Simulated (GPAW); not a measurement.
Computed results, one entry a study.

```xyz
16
Lattice="0.000 5.658 5.658 5.658 0.000 5.658 5.658 5.658 0.000" Properties=species:S:1:pos:R:3 pbc="T T T" subject="diamond-type (Si)₁₋ₓ(Ge)ₓ at x = 1: the Ge K absorption edge" method="X-ray absorption from dipole matrix elements to empty bands, plane-wave PAW PBE (and 1 further level or step)" program="GPAW 26.7.0" settings_of_one_run="absorber element Ge, edge K, core hole XCH, cutoff 400 eV, 3×3×3 k-mesh, smearing width 0.1 eV, charge keyword -1 e, hole distance 8.002 Å, k mesh spectrum 4×4×4, empty bands 185, core width tabulated 1.96 eV" cost="3 runs, 1.8 min in all on 4 MPI ranks of Arm Neoverse V2, shared host (the runs of this entry)" notes="The unit cell’s mesh shows no gap over 0.35 eV. That is right for a metallic compound; for a small-gap or correlated insulator it would be the fault of the functional or of the assumed magnetic order, and the hole would be screened too well." absorber_and_edge="Ge K, atom 1 of the ground-state input (counted from 1)" surroundings="4 Ge at 2.45 Å (tetrahedral)" highest_intensity_below_24_ev="3.2 eV above the zero, height 1.63"
Ge    0.000    0.000    0.000
Ge    1.415    1.415    1.415
Ge    2.829    2.829    0.000
Ge    4.244    4.244    1.415
Ge    2.829    0.000    2.829
Ge    4.244    1.415    4.244
Ge    5.658    2.829    2.829
Ge    7.073    4.244    4.244
Ge    0.000    2.829    2.829
Ge    1.415    4.244    4.244
Ge    2.829    5.658    2.829
Ge    4.244    7.073    4.244
Ge    2.829    2.829    5.658
Ge    4.244    4.244    7.073
Ge    5.658    5.658    5.658
Ge    7.073    7.073    7.073
```

[Logs are printed without paths, hosts, clocks, repeated set-up lines and the standing remarks that a program may print on its own settings, such as how far it seeks lower states.]

[Hosts, paths, dates, database ids (printed as entryN), source tags and the programs' standing remarks are cut or masked in the printed files.]

[Lists of maxima count a maximum above −3 eV only where it reaches 4 % of the highest in the window and stands out from its surroundings by 2 % of it (1.5 % where it reaches 55 %); shoulders and weaker maxima are passed over, and of the rest the first, up to two pre-edge ones and the few strongest are named.]
